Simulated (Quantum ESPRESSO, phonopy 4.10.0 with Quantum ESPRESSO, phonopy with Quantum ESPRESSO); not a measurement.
## MoS2, 1 layer: zone-centre modes from displaced atoms

Is this structure of MoS2, 1 layer stable at the zone centre?

Main program and level: Quantum ESPRESSO 7.5; DFT PBEsol+D3(BJ), plane waves, GBRV ultrasoft pseudopotentials (first level).

### 1. Set-up

The cell holds 3 atoms: 1 Mo and 2 S. Its edges and angles: a = 3.160 Å, b = 3.160 Å, c = 18.140 Å, α = 90.0°, β = 90.0°, γ = 120.0°. Vacuum lies along c.

### 2. The level's own cell, Quantum ESPRESSO PBEsol+D3(BJ)

A level has its own equilibrium cell, which is sought here; levels that aren't relaxed below take the first one's cell. Plane waves with GBRV ultrasoft potentials: the basis doesn't move with the atoms and converges with the cutoff.

Input file relax.py:

```python
import os
import numpy as np
from ase.io import read, write
from ase.calculators.espresso import Espresso, EspressoProfile
from ase.constraints import FixSymmetry
from ase.optimize import BFGS
from ase.filters import FrechetCellFilter

def calculator(label):
    return Espresso(profile=EspressoProfile(command='mpirun -n 8 pw.x -nk 8', pseudo_dir=os.path.abspath('pseudo')), directory=label,
                    pseudopotentials={'Mo': 'Mo.upf', 'S': 'S.upf'}, kpts=(9, 9, 1),
                    input_data=dict(ecutwfc=54.0, ecutrho=324.0, occupations='smearing', smearing='gaussian', degauss=0.002, conv_thr=1e-10,
                                    mixing_beta=0.7, electron_maxstep=200, tprnfor=True, tstress=True, vdw_corr='dft-d3', dftd3_version=4))

atoms = read('POSCAR')
atoms.set_constraint(FixSymmetry(atoms, symprec=1e-3))
atoms.calc = calculator('relax')
opt = BFGS(FrechetCellFilter(atoms, mask=[1, 1, 0, 0, 0, 1]), trajectory='relax.traj')
if not opt.run(fmax=0.002, steps=80):
    raise RuntimeError('relaxation not converged')
print('cell', atoms.cell.cellpar().round(4), 'volume per atom', round(atoms.get_volume() / len(atoms), 4))
```

Input file POSCAR:

```
Mo S 
 1.0000000000000000
     1.5800000000000001   -2.7366402759588260    0.0000000000000000
     1.5800000000000001    2.7366402759588260    0.0000000000000000
     0.0000000000000000    0.0000000000000000   18.1400000000000006
 Mo  S  
   1   2
Direct
  0.3333333333333332  0.6666666666666665  0.5000000000000000
  0.6666666666666665  0.3333333333333333  0.5865490628445424
  0.6666666666666665  0.3333333333333333  0.4134509371554576
```

Run with:

```console
python relax.py
```

The log of the run:

```text
[clock times left out]
Step          Energy          fmax
BFGS:    0    -2552.787548        0.578481
BFGS:    1    -2552.799998        0.436789
BFGS:    2    -2552.812280        0.141795
BFGS:    3    -2552.812931        0.116939
BFGS:    4    -2552.814767        0.001703
cell [  3.1163   3.1163  18.14    90.      90.     120.    ] volume per atom 50.855
```

The job ended after 1.8 min (8 MPI ranks of Arm Neoverse N1, shared host; 15 min of CPU time).

Relaxation path:

```csv
step,energy less that of the first step (eV),largest force (eV/Å),volume (Å³)
1,0.0000,0.4239,156.87
2,-0.0125,0.2557,156.01
3,-0.0247,0.1418,153.80
4,-0.0254,0.1169,153.65
5,-0.0272,0.0017,152.56
```

```csv
cell as run,before,after,change
a (Å),3.160,3.116,-1.4 %
b (Å),3.160,3.116,-1.4 %
```

The relaxed structure:

```cif
data_structure
_symmetry_space_group_name_H-M 'P 1'
_symmetry_Int_Tables_number 1
_cell_length_a 3.1163
_cell_length_b 3.1163
_cell_length_c 18.1400
_cell_angle_alpha 90.000
_cell_angle_beta 90.000
_cell_angle_gamma 120.000
_cell_volume 152.56
loop_
_atom_site_label
_atom_site_type_symbol
_atom_site_fract_x
_atom_site_fract_y
_atom_site_fract_z
_atom_site_occupancy
Mo1 Mo 0.33333 0.66667 0.50000 1
S2 S 0.66667 0.33333 0.58615 1
S3 S 0.66667 0.33333 0.41385 1
```

Numbers from this step:

* area per atom: 2.803 Å²

The cutoff is raised for this step, since the stress converges more slowly than the forces and a low one would shrink the cell.

### 3. Forces on displaced atoms, Quantum ESPRESSO PBEsol+D3(BJ) (own cell)

At the zone centre all cells move alike, so single atoms of the unit cell are moved, by 0.02 Å along the few directions that symmetry leaves unlike.

Input file forces.py:

```python
import os
import numpy as np
from ase.io import read, write
from ase.calculators.espresso import Espresso, EspressoProfile
from glob import glob

def calculator(label):
    return Espresso(profile=EspressoProfile(command='mpirun -n 8 pw.x -nk 8', pseudo_dir=os.path.abspath('pseudo')), directory=label,
                    pseudopotentials={'Mo': 'Mo.upf', 'S': 'S.upf'}, kpts=(9, 9, 1),
                    input_data=dict(ecutwfc=40.0, ecutrho=240.0, occupations='smearing', smearing='gaussian', degauss=0.002, conv_thr=1e-10,
                                    mixing_beta=0.7, electron_maxstep=200, tprnfor=True, tstress=False, vdw_corr='dft-d3', dftd3_version=4))

forces = []
for name in sorted(glob('POSCAR-*')):
    atoms = read(name, format='vasp')
    atoms.calc = calculator(name.replace('POSCAR', 'disp'))
    forces.append(atoms.get_forces())
    print(name, 'energy', round(atoms.get_potential_energy(), 6), 'eV  largest force', round(float(abs(forces[-1]).max()), 5), 'eV/A', flush=True)
np.save('forces.npy', np.array(forces))
```

Input file POSCAR:

```
Mo S 
 1.0000000000000000
     1.5581645844821999   -2.6988202268776185    0.0000000000000000
     1.5581645844821999    2.6988202268776185    0.0000000000000000
     0.0000000000000000    0.0000000000000000   18.1400000000000006
 Mo  S  
   1   2
Direct
  0.3333333333333334  0.6666666666666667  0.5000000000000000
  0.6666666666666667  0.3333333333333334  0.5861492000000000
  0.6666666666666667  0.3333333333333334  0.4138508000000000
```

Input file displace.py:

```python
import phonopy
from phonopy.interface.calculator import read_crystal_structure, write_supercells_with_displacements

cell, info = read_crystal_structure('POSCAR', interface_mode='vasp')
ph = phonopy.Phonopy(cell, supercell_matrix=[1, 1, 1], primitive_matrix='P')
ph.generate_displacements(distance=0.02, is_diagonal=False)
write_supercells_with_displacements('vasp', ph.supercell, ph.supercells_with_displacements)
ph.save('phonopy_disp.yaml')
print(len(ph.supercells_with_displacements), 'displaced supercells of', len(ph.supercell), 'atoms')
```

Run with:

```console
python displace.py
python forces.py
```

The log of the run:

```text
POSCAR-001 energy -2552.797002 eV  largest force 0.37614 eV/A
POSCAR-002 energy -2552.79487 eV  largest force 0.64566 eV/A
POSCAR-003 energy -2552.799265 eV  largest force 0.18671 eV/A
POSCAR-004 energy -2552.797814 eV  largest force 0.35025 eV/A
POSCAR-005 energy -2552.797676 eV  largest force 0.36841 eV/A
```

Wall time 77 s (8 MPI ranks); 10 min of CPU time.

The largest force components lie between 0.19 and 0.65 eV/Å. The forces are taken at 40 Ry, well under the cutoff of the relaxation, so they carry a larger basis error.

### 4. Force constants by phonopy, Quantum ESPRESSO PBEsol+D3(BJ) (own cell)

Forces over shifts give the constants, symmetry fills in the rest, and the drift of the forces is removed so that the acoustic modes vanish at Γ.

Input file phonons.py:

```python
import numpy as np
import phonopy

ph = phonopy.load('phonopy_disp.yaml', produce_fc=False, is_nac=False)
f = np.load('forces.npy')
ph.forces = f - f.mean(axis=1, keepdims=True)
ph.produce_force_constants()
ph.symmetrize_force_constants()
ph.run_qpoints([[0, 0, 0]])
print('THz', np.round(ph.qpoints.frequencies[0], 3))
ph.set_irreps([0, 0, 0], degeneracy_tolerance=0.05)
ph.show_irreps()
```

Run with:

```console
python phonons.py
```

The log of the run:

```text
THz [-0.     0.     0.     8.669  8.669 11.736 11.736 12.285 14.325]

-------------------------------
  Irreducible representations
-------------------------------
q-point: [0. 0. 0.]
Point group: -6m2
Point group at q-point: -6m2

Original rotation matrices:

     1         2         3         4         5         6
 --------  --------  --------  --------  --------  --------
  1  0  0  -1  1  0   0 -1  0   1  0  0  -1  1  0   0 -1  0
  0  1  0  -1  0  0   1 -1  0   0  1  0  -1  0  0   1 -1  0
  0  0  1   0  0 -1   0  0  1   0  0 -1   0  0  1   0  0 -1

     7         8         9        10        11        12
 --------  --------  --------  --------  --------  --------
  0 -1  0   1  0  0  -1  1  0   0 -1  0   1  0  0  -1  1  0
 -1  0  0   1 -1  0   0  1  0  -1  0  0   1 -1  0   0  1  0
  0  0 -1   0  0  1   0  0 -1   0  0  1   0  0 -1   0  0  1

Transformation matrix:

 1.000  0.000  0.000
 0.000  1.000  0.000
 0.000  0.000  1.000

Rotation matrices after transformation matrix:

     E        S3        C3        sgh       C3        S3
 --------  --------  --------  --------  --------  --------
  1  0  0  -1  1  0   0 -1  0   1  0  0  -1  1  0   0 -1  0
  0  1  0  -1  0  0   1 -1  0   0  1  0  -1  0  0   1 -1  0
  0  0  1   0  0 -1   0  0  1   0  0 -1   0  0  1   0  0 -1

    C'2       sgv       C'2       sgv       C'2       sgv
 --------  --------  --------  --------  --------  --------
  0 -1  0   1  0  0  -1  1  0   0 -1  0   1  0  0  -1  1  0
 -1  0  0   1 -1  0   0  1  0  -1  0  0   1 -1  0   0  1  0
  0  0 -1   0  0  1   0  0 -1   0  0  1   0  0 -1   0  0  1

Character table:

  1 (  -0.000): Not found. Try adjusting tolerance value in IRREPS.
    ( 3,   0.0) ( 2, 180.0) ( 0,   0.0) ( 1,   0.0) ( 0,   0.0) ( 2, 180.0)
    ( 1, 180.0) ( 1,   0.0) ( 1, 180.0) ( 1,   0.0) ( 1, 180.0) ( 1,   0.0)

  4 (   8.669): E''
    ( 2,   0.0) ( 1,   0.0) ( 1, 180.0) ( 2, 180.0) ( 1, 180.0) ( 1,   0.0)
    ( 0,   0.0) ( 0,   0.0) ( 0,   0.0) ( 0,   0.0) ( 0,   0.0) ( 0,   0.0)

  6 (  11.736): E'
    ( 2,   0.0) ( 1, 180.0) ( 1, 180.0) ( 2,   0.0) ( 1, 180.0) ( 1, 180.0)
    ( 0,   0.0) ( 0,   0.0) ( 0,   0.0) ( 0,   0.0) ( 0,   0.0) ( 0,   0.0)

  8 (  12.285): A1'
    ( 1,   0.0) ( 1,   0.0) ( 1,   0.0) ( 1,   0.0) ( 1,   0.0) ( 1,   0.0)
    ( 1,   0.0) ( 1,   0.0) ( 1,   0.0) ( 1,   0.0) ( 1,   0.0) ( 1,   0.0)

  9 (  14.325): A2''
    ( 1,   0.0) ( 1, 180.0) ( 1,   0.0) ( 1, 180.0) ( 1,   0.0) ( 1, 180.0)
    ( 1, 180.0) ( 1,   0.0) ( 1, 180.0) ( 1,   0.0) ( 1, 180.0) ( 1,   0.0)
```

Worked out from the results:

* highest optical zone-centre mode (no LO-TO term): 477.8 cm⁻¹
* lowest optical zone-centre mode: 289.1 cm⁻¹

No LO-TO term; unit eigenvectors of the mass-weighted matrix. Modes at Γ, with each element's share of the kinetic energy:

```csv
mode,frequency (cm⁻¹),Mo %,S %
1,0.0,60,40
2,0.0,60,40
3,0.0,60,40
4,289.1,0,100
5,289.1,0,100
6,391.5,40,60
7,391.5,40,60
8,409.8,0,100
9,477.8,40,60
```

Displacements in mode 4 (289.1 cm⁻¹), the largest set to 1:
```
Mo1  0.00  0.00  0.00
S2   0.37  1.00  0.00
S3  -0.37 -1.00  0.00
```

Displacements in mode 8 (409.8 cm⁻¹), the largest set to 1:
```
Mo1  0.00  0.00  0.00
S2   0.00  0.00 -1.00
S3   0.00  0.00  1.00
```

The lowest optical mode at Γ lies at 289 cm⁻¹.

### 5. The level's own cell, Quantum ESPRESSO PBEsol+D2

A level has its own equilibrium cell, which is sought here; levels that aren't relaxed below take the first one's cell. Plane waves with GBRV ultrasoft potentials: the basis doesn't move with the atoms and converges with the cutoff.

The potential files stay those of the level before.

This step: DFT PBEsol+D2, plane waves, GBRV ultrasoft pseudopotentials (Quantum ESPRESSO 7.5).

relax.py: that of step 2 with these lines changed.

```diff
@@ -12,3 +12,3 @@
                     input_data=dict(ecutwfc=54.0, ecutrho=324.0, occupations='smearing', smearing='gaussian', degauss=0.002, conv_thr=1e-10,
-                                    mixing_beta=0.7, electron_maxstep=200, tprnfor=True, tstress=True, vdw_corr='dft-d3', dftd3_version=4))
+                                    mixing_beta=0.7, electron_maxstep=200, tprnfor=True, tstress=True, vdw_corr='grimme-d2'))
```

POSCAR is that of step 3.

Run with:

```console
python relax.py
```

The log of the run:

```text
[clock times left out]
Step          Energy          fmax
BFGS:    0    -2552.664051        0.279737
BFGS:    1    -2552.666104        0.228282
BFGS:    2    -2552.670838        0.119928
BFGS:    3    -2552.671337        0.098234
BFGS:    4    -2552.671886        0.011595
BFGS:    5    -2552.671894        0.001998
cell [  3.1452   3.1452  18.14    90.      90.     120.    ] volume per atom 51.8008
```

Run time: 2.2 min. Hardware: 8 MPI ranks; 17 min of CPU time.

Relaxation path:

```csv
step,energy less that of the first step (eV),largest force (eV/Å),volume (Å³)
1,0.0000,0.0086,152.56
2,-0.0021,0.0223,152.97
3,-0.0068,0.1199,154.89
4,-0.0073,0.0982,155.11
5,-0.0078,0.0116,155.45
6,-0.0078,0.0011,155.40
```

```csv
cell as run,before,after,change
a (Å),3.116,3.145,+0.9 %
b (Å),3.116,3.145,+0.9 %
```

The relaxed structure:

```
CELL_PARAMETERS angstrom
1.57259 -2.72380 0.00000
1.57259 2.72380 0.00000
0.00000 0.00000 18.14000
ATOMIC_POSITIONS crystal
Mo 0.33333 0.66667 0.50000
S 0.66667 0.33333 0.58563
S 0.66667 0.33333 0.41437
```

Numbers from this step:

```yaml
area_per_atom: 2.856 Å²
```

The cutoff is raised for this step, since the stress converges more slowly than the forces and a low one would shrink the cell.

### 6. Forces on displaced atoms, Quantum ESPRESSO PBEsol+D2 (own cell)

forces.py: that of step 3 with these lines changed.

```diff
@@ -10,3 +10,3 @@
                     input_data=dict(ecutwfc=40.0, ecutrho=240.0, occupations='smearing', smearing='gaussian', degauss=0.002, conv_thr=1e-10,
-                                    mixing_beta=0.7, electron_maxstep=200, tprnfor=True, tstress=False, vdw_corr='dft-d3', dftd3_version=4))
+                                    mixing_beta=0.7, electron_maxstep=200, tprnfor=True, tstress=False, vdw_corr='grimme-d2'))
```

Input file POSCAR:

```
Mo S 
 1.0000000000000000
     1.5725877800921069   -2.7238019344814823    0.0000000000000000
     1.5725877800921073    2.7238019344814828    0.0000000000000000
     0.0000000000000000    0.0000000000000000   18.1400000000000006
 Mo  S  
   1   2
Direct
  0.3333333333333333  0.6666666666666666  0.5000000000000000
  0.6666666666666666  0.3333333333333333  0.5856279000000000
  0.6666666666666666  0.3333333333333333  0.4143721000000000
```

displace.py is that of step 3.

Run with:

```console
python displace.py
python forces.py
```

The log of the run:

```text
POSCAR-001 energy -2552.654318 eV  largest force 0.36435 eV/A
POSCAR-002 energy -2552.6522 eV  largest force 0.63289 eV/A
POSCAR-003 energy -2552.656501 eV  largest force 0.18108 eV/A
POSCAR-004 energy -2552.654981 eV  largest force 0.34722 eV/A
POSCAR-005 energy -2552.654982 eV  largest force 0.35824 eV/A
```

Elapsed: 78 s, on 8 MPI ranks; 10 min of CPU time.

The largest force components lie between 0.18 and 0.63 eV/Å. The forces are taken at 40 Ry, well under the cutoff of the relaxation, so they carry a larger basis error.

### 7. From forces to phonons, Quantum ESPRESSO PBEsol+D2 (own cell)

phonons.py is that of step 4.

Run with:

```console
python phonons.py
```

The log of the run:

```text
THz [-0.     0.     0.     8.532  8.532 11.556 11.556 12.182 14.182]

-------------------------------
  Irreducible representations
-------------------------------
q-point: [0. 0. 0.]
Point group: -6m2
Point group at q-point: -6m2

Original rotation matrices:

     1         2         3         4         5         6
 --------  --------  --------  --------  --------  --------
  1  0  0  -1  1  0   0 -1  0   1  0  0  -1  1  0   0 -1  0
  0  1  0  -1  0  0   1 -1  0   0  1  0  -1  0  0   1 -1  0
  0  0  1   0  0 -1   0  0  1   0  0 -1   0  0  1   0  0 -1

     7         8         9        10        11        12
 --------  --------  --------  --------  --------  --------
  0 -1  0   1  0  0  -1  1  0   0 -1  0   1  0  0  -1  1  0
 -1  0  0   1 -1  0   0  1  0  -1  0  0   1 -1  0   0  1  0
  0  0 -1   0  0  1   0  0 -1   0  0  1   0  0 -1   0  0  1

Transformation matrix:

 1.000 -0.000  0.000
 0.000  1.000  0.000
 0.000  0.000  1.000

Rotation matrices after transformation matrix:

     E        S3        C3        sgh       C3        S3
 --------  --------  --------  --------  --------  --------
  1  0  0  -1  1  0   0 -1  0   1  0  0  -1  1  0   0 -1  0
  0  1  0  -1  0  0   1 -1  0   0  1  0  -1  0  0   1 -1  0
  0  0  1   0  0 -1   0  0  1   0  0 -1   0  0  1   0  0 -1

    C'2       sgv       C'2       sgv       C'2       sgv
 --------  --------  --------  --------  --------  --------
  0 -1  0   1  0  0  -1  1  0   0 -1  0   1  0  0  -1  1  0
 -1  0  0   1 -1  0   0  1  0  -1  0  0   1 -1  0   0  1  0
  0  0 -1   0  0  1   0  0 -1   0  0  1   0  0 -1   0  0  1

Character table:

  1 (  -0.000): Not found. Try adjusting tolerance value in IRREPS.
    ( 3,   0.0) ( 2, 180.0) ( 0,   0.0) ( 1,   0.0) ( 0,   0.0) ( 2, 180.0)
    ( 1, 180.0) ( 1,   0.0) ( 1, 180.0) ( 1,   0.0) ( 1, 180.0) ( 1,   0.0)

  4 (   8.532): E''
    ( 2,   0.0) ( 1,   0.0) ( 1, 180.0) ( 2, 180.0) ( 1, 180.0) ( 1,   0.0)
    ( 0,   0.0) ( 0,   0.0) ( 0,   0.0) ( 0,   0.0) ( 0,   0.0) ( 0,   0.0)

  6 (  11.556): E'
    ( 2,   0.0) ( 1, 180.0) ( 1, 180.0) ( 2,   0.0) ( 1, 180.0) ( 1, 180.0)
    ( 0,   0.0) ( 0,   0.0) ( 0,   0.0) ( 0,   0.0) ( 0,   0.0) ( 0,   0.0)

  8 (  12.182): A1'
    ( 1,   0.0) ( 1,   0.0) ( 1,   0.0) ( 1,   0.0) ( 1,   0.0) ( 1,   0.0)
    ( 1,   0.0) ( 1,   0.0) ( 1,   0.0) ( 1,   0.0) ( 1,   0.0) ( 1,   0.0)

  9 (  14.182): A2''
    ( 1,   0.0) ( 1, 180.0) ( 1,   0.0) ( 1, 180.0) ( 1,   0.0) ( 1, 180.0)
    ( 1, 180.0) ( 1,   0.0) ( 1, 180.0) ( 1,   0.0) ( 1, 180.0) ( 1,   0.0)
```

Numbers from this step:

```yaml
highest_optical_zone_centre_mode_no_lo_to_term: 473.1 cm⁻¹
lowest_optical_zone_centre_mode: 284.6 cm⁻¹
```

No LO-TO term; unit eigenvectors of the mass-weighted matrix. Modes at Γ, with each element's share of the kinetic energy:

```csv
mode,frequency (cm⁻¹),Mo %,S %
1,0.0,60,40
2,0.0,60,40
3,0.0,60,40
4,284.6,0,100
5,284.6,0,100
6,385.5,40,60
7,385.5,40,60
8,406.3,0,100
9,473.1,40,60
```

The highest optical mode goes from 478 cm⁻¹ in the first level to 473 cm⁻¹, in a cell 1.9 % larger, which alone would push it that way.

### 8. The two compared: Quantum ESPRESSO PBEsol+D3(BJ) GBRV ultrasoft 40 (own cell) and Quantum ESPRESSO PBEsol+D2 GBRV ultrasoft 40 (own cell)

Modes are matched by rank at each shared wavevector, so modes of unlike symmetry can be paired where their order differs.

Worked out from the results:

| Property | Result |
| --- | --- |
| root-mean-square difference | 4.99 cm⁻¹ |
| largest difference | 6.03 cm⁻¹ |

Mode numbers are those of the first run; the acoustic modes at Γ are left out. Frequencies side by side, by row:

```csv
q (reciprocal lattice),mode,Quantum ESPRESSO PBEsol+D3(BJ) GBRV ultrasoft 40 (own cell) (cm⁻¹),Quantum ESPRESSO PBEsol+D2 GBRV ultrasoft 40 (own cell) (cm⁻¹)
0 0 0,4,289.1,284.6
0 0 0,5,289.1,284.6
0 0 0,6,391.5,385.5
0 0 0,7,391.5,385.5
0 0 0,8,409.8,406.3
0 0 0,9,477.8,473.1
```

The largest difference on the solved modes is 6.0 cm⁻¹, 1.3 % of the first level's highest frequency, between 391 and 385 cm⁻¹ as paired by rank.

### 9. The ladder

Results and cost are set side by side.

Optical modes at the zone centre, no LO-TO term; the CPU times of displaced-cell rows hold their relaxation where they had one. Levels:

```csv
level,volume (Å³/atom),highest (cm⁻¹),median (cm⁻¹),lowest optical (cm⁻¹),imaginary modes,CPU time (s)
Quantum ESPRESSO PBEsol+D3(BJ) GBRV ultrasoft 40 (own cell),50.85,477.8,391.5,289.1,0,1473
Quantum ESPRESSO PBEsol+D2 GBRV ultrasoft 40 (own cell),51.8,473.1,385.5,284.6,0,1661
```

The highest mode spans 473.1 to 477.8 cm⁻¹ over the rows.

### 10. Results

```json
{
 "space group after relaxation": "P-6m2",
 "highest and lowest optical mode, Quantum ESPRESSO PBEsol+D3(BJ) GBRV ultrasoft 40 (own cell)": "478 and 289 cm⁻¹",
 "highest and lowest optical mode, Quantum ESPRESSO PBEsol+D2 GBRV ultrasoft 40 (own cell)": "473 and 285 cm⁻¹",
 "highest optical zone-centre mode (no LO-TO term) (first level)": "477.8 cm⁻¹"
}
```

What this shows: With Quantum ESPRESSO PBEsol+D3(BJ) the optical modes of MoS2 at the zone centre run from 289 to 478 cm⁻¹, so it is stable at Γ. Each in its own relaxed cell, Quantum ESPRESSO PBEsol+D2 GBRV ultrasoft 40 misses Quantum ESPRESSO PBEsol+D3(BJ) GBRV ultrasoft 40 by 1.0 % of its highest frequency (root mean square). Where modes are paired by rank, a crossing of modes can hide larger changes than these shares show. No row of the table has an imaginary mode at the zone centre; other wavevectors were not solved. These are harmonic frequencies at zero temperature: anharmonic shifts and linewidths and thermal expansion are left out. The sheet is repeated along c with vacuum between and no cut of the Coulomb interaction. The cell holds a single layer. Volumes include the vacuum, so their changes are changes of area.

[Host names and launcher messages were left out of these logs when they were recorded.]

[Logs are printed without paths, hosts, clocks, repeated set-up lines and the standing remarks that a program may print on its own settings, such as how far it seeks lower states.]

[Hosts, paths, dates, database ids (printed as entryN), source tags and the programs' standing remarks are cut or masked in the printed files.]
